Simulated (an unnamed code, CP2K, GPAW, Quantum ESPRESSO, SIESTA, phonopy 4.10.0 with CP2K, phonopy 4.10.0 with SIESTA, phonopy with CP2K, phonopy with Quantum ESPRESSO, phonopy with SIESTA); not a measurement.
# LiBe3 (Pm-3m): frozen phonons in the unit cell, part 2 of 2

Is this structure of LiBe3 (Pm-3m) stable at the zone centre, and do the programs agree?

Quantum ESPRESSO 7.5; DFT PBEsol, plane waves, GBRV ultrasoft pseudopotentials (first level; the others are named where they enter).

So far, highest optical zone-centre mode (no LO-TO term) (cm⁻¹): step 5 (from forces to phonons, Quantum ESPRESSO PBEsol (own cell)) 654.

The structure was built from a prototype and need not be the compound's stable phase.

### Step 8. Force constants by phonopy, SIESTA PBEsol DZP

Level of this step: DFT PBEsol, numerical atomic orbitals (DZP), PseudoDojo norm-conserving pseudopotentials converted to PSML (phonopy 4.10.0 with SIESTA).

phonons.py

```python
import numpy as np
import phonopy

ph = phonopy.load('phonopy_disp.yaml', produce_fc=False, is_nac=False)
f = np.load('forces.npy')
ph.forces = f - f.mean(axis=1, keepdims=True)
ph.produce_force_constants()
ph.symmetrize_force_constants()
ph.run_qpoints([[0, 0, 0]])
print('THz', np.round(ph.qpoints.frequencies[0], 3))
ph.set_irreps([0, 0, 0], degeneracy_tolerance=0.05)
ph.show_irreps()
```

Launch:

```
python phonons.py
```

The program printed:

```text
THz [-0.    -0.     0.    14.653 14.653 14.653 16.484 16.484 16.484 20.459
 20.459 20.459]

-------------------------------
  Irreducible representations
-------------------------------
q-point: [0. 0. 0.]
Point group: m-3m
Point group at q-point: m-3m

Original rotation matrices:

     1         2         3         4         5         6
 --------  --------  --------  --------  --------  --------
  1  0  0  -1  0  0   0 -1  0   0  1  0  -1  0  0   1  0  0
  0  1  0   0 -1  0   1  0  0  -1  0  0   0 -1  0   0  1  0
  0  0  1   0  0 -1   0  0  1   0  0 -1   0  0  1   0  0 -1

     7         8         9        10        11        12
 --------  --------  --------  --------  --------  --------
  0  1  0   0 -1  0   1  0  0  -1  0  0   0 -1  0   0  1  0
 -1  0  0   1  0  0   0 -1  0   0  1  0  -1  0  0   1  0  0
  0  0  1   0  0 -1   0  0 -1   0  0  1   0  0 -1   0  0  1

    13        14        15        16        17        18
 --------  --------  --------  --------  --------  --------
 -1  0  0   1  0  0   0  1  0   0 -1  0   0  0  1   0  0 -1
  0  1  0   0 -1  0   1  0  0  -1  0  0   1  0  0  -1  0  0
  0  0 -1   0  0  1   0  0 -1   0  0  1   0  1  0   0 -1  0

    19        20        21        22        23        24
 --------  --------  --------  --------  --------  --------
  0  0  1   0  0 -1   0  0  1   0  0 -1   0  0  1   0  0 -1
  0 -1  0   0  1  0  -1  0  0   1  0  0   0  1  0   0 -1  0
  1  0  0  -1  0  0   0 -1  0   0  1  0  -1  0  0   1  0  0

    25        26        27        28        29        30
 --------  --------  --------  --------  --------  --------
  0  0 -1   0  0  1   0  0 -1   0  0  1   0  0 -1   0  0  1
  1  0  0  -1  0  0   0 -1  0   0  1  0  -1  0  0   1  0  0
  0 -1  0   0  1  0  -1  0  0   1  0  0   0  1  0   0 -1  0

    31        32        33        34        35        36
 --------  --------  --------  --------  --------  --------
  0  0 -1   0  0  1   0  1  0   0 -1  0   1  0  0  -1  0  0
[...]
37        38        39        40        41        42
 --------  --------  --------  --------  --------  --------
[...]
43        44        45        46        47        48
 --------  --------  --------  --------  --------  --------
[...]
Transformation matrix:

 1.000  0.000  0.000
 0.000  1.000  0.000
 0.000  0.000  1.000

Rotation matrices after transformation matrix:

     E         i        C4        S4       C4^2       sgh
 --------  --------  --------  --------  --------  --------
[...]
C4        S4       C4^2       sgh       C2        sgd
 --------  --------  --------  --------  --------  --------
[...]
C4^2       sgh       C2        sgd       C3        S6
 --------  --------  --------  --------  --------  --------
[...]
C2        sgd       C3        S6        C4        S4
 --------  --------  --------  --------  --------  --------
[...]
C3        S6        C2        sgd       C3        S6
 --------  --------  --------  --------  --------  --------
[...]
C4        S4        C3        S6        C4        S4
 --------  --------  --------  --------  --------  --------
[...]
0  1  0   0 -1  0   0  0  1   0  0 -1   0  0  1   0  0 -1
  1  0  0  -1  0  0   1  0  0  -1  0  0   0 -1  0   0  1  0

    C3        S6        C2        sgd       C3        S6
 --------  --------  --------  --------  --------  --------
  0 -1  0   0  1  0  -1  0  0   1  0  0   0 -1  0   0  1  0
  0  0  1   0  0 -1   0  0  1   0  0 -1   0  0 -1   0  0  1
 -1  0  0   1  0  0   0  1  0   0 -1  0   1  0  0  -1  0  0

    C2        sgd       C3        S6        C4        S4
 --------  --------  --------  --------  --------  --------
 -1  0  0   1  0  0   0  1  0   0 -1  0   1  0  0  -1  0  0
  0  0 -1   0  0  1   0  0 -1   0  0  1   0  0 -1   0  0  1
  0 -1  0   0  1  0  -1  0  0   1  0  0   0  1  0   0 -1  0

Character table:

  1 (  -0.000): T1u
    ( 3,   0.0) ( 3, 180.0) ( 1,   0.0) ( 1, 180.0) ( 1, 180.0) ( 1,   0.0)
    ( 1,   0.0) ( 1, 180.0) ( 1, 180.0) ( 1,   0.0) ( 1, 180.0) ( 1,   0.0)
    ( 1, 180.0) ( 1,   0.0) ( 1, 180.0) ( 1,   0.0) ( 0,   0.0) ( 0,   0.0)
    ( 1, 180.0) ( 1,   0.0) ( 0,   0.0) ( 0,   0.0) ( 1,   0.0) ( 1, 180.0)
    ( 0,   0.0) ( 0,   0.0) ( 1, 180.0) ( 1,   0.0) ( 0,   0.0) ( 0,   0.0)
    ( 1,   0.0) ( 1, 180.0) ( 0,   0.0) ( 0,   0.0) ( 1,   0.0) ( 1, 180.0)
    ( 0,   0.0) ( 0,   0.0) ( 1, 180.0) ( 1,   0.0) ( 0,   0.0) ( 0,   0.0)
    ( 1, 180.0) ( 1,   0.0) ( 0,   0.0) ( 0,   0.0) ( 1,   0.0) ( 1, 180.0)

  4 (  14.653): T1u
    ( 3,   0.0) ( 3, 180.0) ( 1,   0.0) ( 1, 180.0) ( 1, 180.0) ( 1,   0.0)
    ( 1,   0.0) ( 1, 180.0) ( 1, 180.0) ( 1,   0.0) ( 1, 180.0) ( 1,   0.0)
    ( 1, 180.0) ( 1,   0.0) ( 1, 180.0) ( 1,   0.0) ( 0,   0.0) ( 0,   0.0)
    ( 1, 180.0) ( 1,   0.0) ( 0,   0.0) ( 0,   0.0) ( 1,   0.0) ( 1, 180.0)
    ( 0,   0.0) ( 0,   0.0) ( 1, 180.0) ( 1,   0.0) ( 0,   0.0) ( 0,   0.0)
    ( 1,   0.0) ( 1, 180.0) ( 0,   0.0) ( 0,   0.0) ( 1,   0.0) ( 1, 180.0)
    ( 0,   0.0) ( 0,   0.0) ( 1, 180.0) ( 1,   0.0) ( 0,   0.0) ( 0,   0.0)
    ( 1, 180.0) ( 1,   0.0) ( 0,   0.0) ( 0,   0.0) ( 1,   0.0) ( 1, 180.0)

  7 (  16.484): T2u
[...]
10 (  20.459): T1u
    ( 3,   0.0) ( 3, 180.0) ( 1,   0.0) ( 1, 180.0) ( 1, 180.0) ( 1,   0.0)
    ( 1,   0.0) ( 1, 180.0) ( 1, 180.0) ( 1,   0.0) ( 1, 180.0) ( 1,   0.0)
    ( 1, 180.0) ( 1,   0.0) ( 1, 180.0) ( 1,   0.0) ( 0,   0.0) ( 0,   0.0)
    ( 1, 180.0) ( 1,   0.0) ( 0,   0.0) ( 0,   0.0) ( 1,   0.0) ( 1, 180.0)
    ( 0,   0.0) ( 0,   0.0) ( 1, 180.0) ( 1,   0.0) ( 0,   0.0) ( 0,   0.0)
    ( 1,   0.0) ( 1, 180.0) ( 0,   0.0) ( 0,   0.0) ( 1,   0.0) ( 1, 180.0)
    ( 0,   0.0) ( 0,   0.0) ( 1, 180.0) ( 1,   0.0) ( 0,   0.0) ( 0,   0.0)
    ( 1, 180.0) ( 1,   0.0) ( 0,   0.0) ( 0,   0.0) ( 1,   0.0) ( 1, 180.0)
```

Numbers from this step:

| Property | Result |
| --- | --- |
| highest optical zone-centre mode (no LO-TO term) | 682.4 cm⁻¹ |
| lowest optical zone-centre mode | 488.8 cm⁻¹ |

No LO-TO term; unit eigenvectors of the mass-weighted matrix. The modes at Γ (shares of kinetic energy by element, %):

```
mode  frequency (cm⁻¹)  symmetry  Li %  Be %
   1               0.0       T1u    20    80
   2               0.0       T1u    20    80
   3               0.0       T1u    20    80
   4             488.8       T1u    15    85
   5             488.8       T1u    15    85
   6             488.8       T1u    15    85
   7             549.8       T2u     0   100
   8             549.8       T2u     0   100
   9             549.8       T2u     0   100
  10             682.4       T1u    65    35
  11             682.4       T1u    65    35
  12             682.4       T1u    65    35
```

The highest optical mode goes from 654 cm⁻¹ in the first level to 682 cm⁻¹ in the same cell.

### Step 9. Side by side: Quantum ESPRESSO PBEsol GBRV ultrasoft 45 (own cell) and SIESTA PBEsol DZP

Both runs label their modes, so like is set beside like.

Worked out from the results:

```
root-mean-square difference : 29.32 cm⁻¹
largest difference          : 31.52 cm⁻¹
```

Optical modes, paired by symmetry label. Frequencies side by side, by row:

```
q (reciprocal lattice)  mode  Quantum ESPRESSO PBEsol GBRV ultrasoft 45 (own cell) (cm⁻¹)  SIESTA PBEsol DZP (cm⁻¹)
                 0 0 0     4                                                        457.2                     488.8
                 0 0 0     5                                                        457.2                     488.8
                 0 0 0     6                                                        457.2                     488.8
                 0 0 0     7                                                        521.8                     549.8
                 0 0 0     8                                                        521.8                     549.8
                 0 0 0     9                                                        521.8                     549.8
                 0 0 0    10                                                        654.2                     682.4
                 0 0 0    11                                                        654.2                     682.4
                 0 0 0    12                                                        654.2                     682.4
```

The largest difference on the solved modes is 31.5 cm⁻¹, 4.8 % of the first level's highest frequency, on a mode that goes from 457 to 489 cm⁻¹.

### Step 10. Forces on displaced atoms, CP2K GFN1-xTB

Extended tight binding keeps a minimal basis and fitted matrix elements, to save cost against DFT; its parameters were fitted to molecules.

This step: GFN1-xTB tight binding, periodic (CP2K 2026.2).

forces.py

```python
import os
import numpy as np
from ase.io import read, write
from ase.calculators.cp2k import CP2K
from glob import glob

INP = '''&FORCE_EVAL
 &DFT
  &QS
   METHOD xTB
   EPS_DEFAULT 1E-12
   &XTB
    GFN_TYPE 1
    DO_EWALD T
    CHECK_ATOMIC_CHARGES F
   &END
  &END
  &POISSON
   &EWALD
    EWALD_TYPE SPME
    ALPHA 1.0
    GMAX 75
   &END
  &END
  &KPOINTS
   SCHEME MONKHORST-PACK 12 12 12
   GAMMA_CENTERED T
  &END
  &SCF
   EPS_SCF 1E-6
   SCF_GUESS ATOMIC
   ADDED_MOS 8
   &DIAGONALIZATION
   &END
   &MIXING
    METHOD BROYDEN_MIXING
    ALPHA 0.2
    NBUFFER 10
   &END
   &SMEAR
    METHOD FERMI_DIRAC
    ELECTRONIC_TEMPERATURE 1160
   &END
  &END
 &END
&END'''

def calculator(label):
    return CP2K(command='mpirun -n 4 cp2k.psmp -s', label=label, xc=None, basis_set=None, basis_set_file=None, potential_file=None,
                pseudo_potential=None, cutoff=None, max_scf=200, poisson_solver=None, stress_tensor=False, print_level='MEDIUM', inp=INP)

forces = []
for name in sorted(glob('POSCAR-*')):
    atoms = read(name, format='vasp')
    atoms.calc = calculator(name.replace('POSCAR', 'disp'))
    forces.append(atoms.get_forces())
    print(name, 'energy', round(atoms.get_potential_energy(), 6), 'eV  largest force', round(float(abs(forces[-1]).max()), 5), 'eV/A', flush=True)
    atoms.calc.close()
np.save('forces.npy', np.array(forces))
```

POSCAR

```
Li Be
 1.0000000000000000
     3.3068654000000000    0.0000000000000000    0.0000000000000000
     0.0000000000000000    3.3068654000000000    0.0000000000000000
     0.0000000000000000    0.0000000000000000    3.3068654000000000
 Li  Be 
   1   3
Direct
  0.0000000000000000  0.0000000000000000  0.0000000000000000
  0.0000000000000000  0.5000000000000000  0.5000000000000000
  0.5000000000000000  0.0000000000000000  0.5000000000000000
  0.5000000000000000  0.5000000000000000  0.0000000000000000
```

displace.py

```python
import phonopy
from phonopy.interface.calculator import read_crystal_structure, write_supercells_with_displacements

cell, info = read_crystal_structure('POSCAR', interface_mode='vasp')
ph = phonopy.Phonopy(cell, supercell_matrix=[1, 1, 1], primitive_matrix='P')
ph.generate_displacements(distance=0.03)
write_supercells_with_displacements('vasp', ph.supercell, ph.supercells_with_displacements)
ph.save('phonopy_disp.yaml')
print(len(ph.supercells_with_displacements), 'displaced supercells of', len(ph.supercell), 'atoms')
```

Launch:

```
python displace.py
python forces.py
```

The program printed:

```text
POSCAR-001 energy -71.951781 eV  largest force 0.14798 eV/A
POSCAR-002 energy -71.952274 eV  largest force 0.10581 eV/A
```

Numbers from this step:

| Property | Result |
| --- | --- |
| net force left over, by displaced cell | 0, 0 eV/Å |

The largest force components lie between 0.11 and 0.15 eV/Å.

### Step 11. Force constants by phonopy, CP2K GFN1-xTB

phonons.py is that of step 8.

Launch:

```
python phonons.py
```

The program printed:

```text
THz [-0.    -0.     0.     9.426  9.426  9.426 12.676 12.676 12.676 16.357
 16.357 16.357]

-------------------------------
  Irreducible representations
-------------------------------
q-point: [0. 0. 0.]
Point group: m-3m
Point group at q-point: m-3m

Original rotation matrices:

     1         2         3         4         5         6
 --------  --------  --------  --------  --------  --------
  1  0  0  -1  0  0   0 -1  0   0  1  0  -1  0  0   1  0  0
  0  1  0   0 -1  0   1  0  0  -1  0  0   0 -1  0   0  1  0
  0  0  1   0  0 -1   0  0  1   0  0 -1   0  0  1   0  0 -1

     7         8         9        10        11        12
 --------  --------  --------  --------  --------  --------
[...]
13        14        15        16        17        18
 --------  --------  --------  --------  --------  --------
[...]
37        38        39        40        41        42
[...]
43        44        45        46        47        48
[...]
Transformation matrix:

 1.000  0.000  0.000
 0.000  1.000  0.000
 0.000  0.000  1.000
[...]
C4^2       sgh       C2        sgd       C3        S6
[...]
C2        sgd       C3        S6        C4        S4
[...]
C3        S6        C2        sgd       C3        S6
[...]
C4        S4        C3        S6        C4        S4
[...]
C3        S6        C2        sgd       C3        S6
 --------  --------  --------  --------  --------  --------
[...]
C2        sgd       C3        S6        C4        S4
 --------  --------  --------  --------  --------  --------
[...]
0  0 -1   0  0  1   0  0 -1   0  0  1   0  0 -1   0  0  1
  0 -1  0   0  1  0  -1  0  0   1  0  0   0  1  0   0 -1  0

Character table:

  1 (  -0.000): T1u
    ( 3,   0.0) ( 3, 180.0) ( 1,   0.0) ( 1, 180.0) ( 1, 180.0) ( 1,   0.0)
    ( 1,   0.0) ( 1, 180.0) ( 1, 180.0) ( 1,   0.0) ( 1, 180.0) ( 1,   0.0)
    ( 1, 180.0) ( 1,   0.0) ( 1, 180.0) ( 1,   0.0) ( 0,   0.0) ( 0,   0.0)
[...]
4 (   9.426): T1u
[...]
7 (  12.676): T2u
[...]
10 (  16.357): T1u
[...]
( 0,   0.0) ( 0,   0.0) ( 1, 180.0) ( 1,   0.0) ( 0,   0.0) ( 0,   0.0)
    ( 1, 180.0) ( 1,   0.0) ( 0,   0.0) ( 0,   0.0) ( 1,   0.0) ( 1, 180.0)
```

Worked out from the results:

| Item | Value |
| --- | --- |
| highest optical zone-centre mode (no LO-TO term) | 545.6 cm⁻¹ |
| lowest optical zone-centre mode | 314.4 cm⁻¹ |

No LO-TO term; unit eigenvectors of the mass-weighted matrix. The modes at Γ (shares of kinetic energy by element, %):

```
mode  frequency (cm⁻¹)  symmetry  Li %  Be %
   1               0.0       T1u    20    80
   2               0.0       T1u    20    80
   3               0.0       T1u    20    80
   4             314.4       T1u    22    78
   5             314.4       T1u    22    78
   6             314.4       T1u    22    78
   7             422.8       T2u     0   100
   8             422.8       T2u     0   100
   9             422.8       T2u     0   100
  10             545.6       T1u    58    42
  11             545.6       T1u    58    42
  12             545.6       T1u    58    42
```

Displacements in mode 6 (314.4 cm⁻¹), the largest set to 1:
```
Li1 -0.64 -0.27 -0.37
Be2  1.00 -0.11 -0.14
Be3 -0.25  0.42 -0.14
Be4 -0.25 -0.11  0.57
```

Displacements in mode 12 (545.6 cm⁻¹), the largest set to 1:
```
Li1  1.00  0.00  0.00
Be2  0.24  0.00  0.00
Be3 -0.50  0.00  0.00
Be4 -0.50  0.00  0.00
```

The highest optical mode goes from 654 cm⁻¹ in the first level to 546 cm⁻¹ in the same cell, which was relaxed with PBEsol and not with GFN1-xTB.

### Step 12. Side by side: Quantum ESPRESSO PBEsol GBRV ultrasoft 45 (own cell) and CP2K GFN1-xTB

Worked out from the results:

| Property | Result |
| --- | --- |
| root-mean-square difference | 118.3 cm⁻¹ |
| largest difference | 142.8 cm⁻¹ |

Optical modes, paired by symmetry label. Frequencies side by side, by row:

```
q (reciprocal lattice)  mode  Quantum ESPRESSO PBEsol GBRV ultrasoft 45 (own cell) (cm⁻¹)  CP2K GFN1-xTB (cm⁻¹)
                 0 0 0     4                                                        457.2                 314.4
                 0 0 0     5                                                        457.2                 314.4
                 0 0 0     6                                                        457.2                 314.4
                 0 0 0     7                                                        521.8                 422.8
                 0 0 0     8                                                        521.8                 422.8
                 0 0 0     9                                                        521.8                 422.8
                 0 0 0    10                                                        654.2                 545.6
                 0 0 0    11                                                        654.2                 545.6
                 0 0 0    12                                                        654.2                 545.6
```

The largest difference on the solved modes is 142.8 cm⁻¹, 22 % of the first level's highest frequency, on a mode that goes from 457 to 314 cm⁻¹.

### Step 13. The ladder

Results are set side by side.

Optical modes at the zone centre, no LO-TO term. Levels:

```
                                               level  volume (Å³/atom)  highest (cm⁻¹)  median (cm⁻¹)  lowest optical (cm⁻¹)  imaginary modes
Quantum ESPRESSO PBEsol GBRV ultrasoft 45 (own cell)              9.04           654.2          521.8                  457.2                0
                                   SIESTA PBEsol DZP              9.04           682.4          549.8                  488.8                0
                                       CP2K GFN1-xTB              9.04           545.6          422.8                  314.4                0
```

The highest mode spans 545.6 to 682.4 cm⁻¹ over the rows.

### Step 14. What came out

```yaml
space_group_after_relaxation: Pm-3m
highest_and_lowest_optical_mode_quantum_espresso_pbesol_gbrv_ultrasoft_45_own_cell: 654 and 457 cm⁻¹
highest_and_lowest_optical_mode_siesta_pbesol_dzp: 682 and 489 cm⁻¹
highest_and_lowest_optical_mode_cp2k_gfn1_xtb: 546 and 314 cm⁻¹
highest_optical_zone_centre_mode_no_lo_to_term_first_level: 654.2 cm⁻¹
```

With Quantum ESPRESSO PBEsol the optical modes of LiBe3 at the zone centre run from 457 to 654 cm⁻¹, so it is stable at Γ. In the first level's cell, SIESTA PBEsol DZP misses Quantum ESPRESSO PBEsol GBRV ultrasoft 45 by 4.5 %, and CP2K GFN1-xTB, the farthest, misses it by 18 % of its highest frequency (root mean square). SIESTA PBEsol DZP and CP2K GFN1-xTB stand 23 % apart by the same measure. No phonons were obtained from GPAW LDA dzp. No row of the table has an imaginary mode at the zone centre; other wavevectors were not solved. Fitted and semiempirical models are trusted only near the systems that they were fitted to. These are harmonic frequencies at zero temperature: anharmonic shifts and linewidths and thermal expansion are left out. In a metal the frequencies hang on the k mesh and the smearing, most of all near Kohn anomalies. The runs are without spin polarisation, although the cell has an odd electron count or an open d or f shell, so a magnetic state was not tested. The unnamed code's run uses PAW files made for PBE under another functional. The structure is a hypothetical one, built on a prototype. The electrons are smeared by 0.0999611 and 0.1 eV in the forces, which acts like an electron temperature; in a metal or semimetal, modes can move by several per cent with it and with the k mesh.

[Host names and launcher messages were left out of these logs when they were recorded.]

[Logs are printed without paths, hosts, clocks, repeated set-up lines and the standing remarks that a program may print on its own settings, such as how far it seeks lower states.]

[Hosts, paths, dates, database ids (printed as entryN), source tags and the programs' standing remarks are cut or masked in the printed files.]
